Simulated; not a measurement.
## ZrGe (model cell, started as rocksalt type): heat capacity C_V against temperature, fitted and tested on a withheld row

System: ZrGe (model cell, started as rocksalt type), 1 Zr and 1 Ge in the cell, space group Fm-3m. Cell as run: a = 3.827, b = 3.827, c = 3.827 Å, angles 60.0, 60.0, 60.0°, 2 atoms. From the study “Lattice dynamics of ZrGe (model cell, started as rocksalt type)”.

Method: DFT PBEsol, scalar-relativistic, plane waves, PAW. Settings shared by all rows: cutoff 420 eV, 16×16×16 k-mesh, 4×4×4 q-mesh, Methfessel-Paxton occupations, smearing width 0.2 eV. The starting cell was built on a prototype and not taken from a measurement, so the phase need not exist. These are harmonic frequencies at zero temperature: anharmonic shifts, linewidths and thermal expansion are left out.

Harmonic thermodynamic functions per atom, from the density of states. Interpolated from a 4×4×4 q mesh.

Results; the value marked ? is withheld:

```csv
temperature (K),heat capacity C_V (J/mol-atom/K)
0,0.00
50,5.36
100,14.61
200,21.48
300,?
400,24.00
500,24.33
600,24.52
700,24.63
800,24.70
900,24.75
1000,24.79
```

Q: Fit the rows given and predict the heat capacity C_V at temperature = 300 K.

**Law.** At high temperature the harmonic heat capacity approaches 3R as C_V = 3R (1 − Θ²/20T² + b/T⁴), a parabola in 1/T², with Θ the second-moment Debye temperature. Only rows above 0.85 × 3R are used. In symbols, C_V = c0 + c1 w + c2 w², w = 10⁴/T², with heat capacity C_V in J/mol-atom/K.

**Fit.** Least squares on 8 rows gives c0 = 24.9425, c1 = -15.5048 and c2 = 6.6195.

```csv
temperature (K),w,computed,fit,computed − fit
200,0.25,21.48,21.480,0.000
400,0.0625,24.00,23.999,0.001
500,0.04,24.33,24.333,-0.003
600,0.027778,24.52,24.517,0.003
700,0.020408,24.63,24.629,0.001
800,0.015625,24.70,24.702,-0.002
900,0.012346,24.75,24.752,-0.002
1000,0.01,24.79,24.788,0.002
```

The intercept, 24.94, stands against 3R = 24.94 J/(mol K). From the linear term, Θ = √(−20 × 10⁴ c1 / c0) = 353 K.

**Prediction.** At temperature = 300 K, w = 0.11111, so the law predicts 23.301 J/mol-atom/K. The computed value is 23.30 J/mol-atom/K, within one unit of its last digit of the prediction. The row lies between fitted rows, so this is an interpolation. The miss is of the size of the rounding of the printed values.

The run (DFPT phonons, PBEsol, ZrGe, 2 atoms, k-mesh 16×16×16, cutoff 420 eV, q-mesh 4×4×4) took 8.3 min on 8 threads of AMD EPYC 7R43 (Zen 3), shared host.

[Logs are printed without paths, hosts, clocks, repeated set-up lines and the standing remarks that a program may print on its own settings, such as how far it seeks lower states.]

[Hosts, paths, dates, database ids (printed as entryN), source tags and the programs' standing remarks are cut or masked in the printed files.]
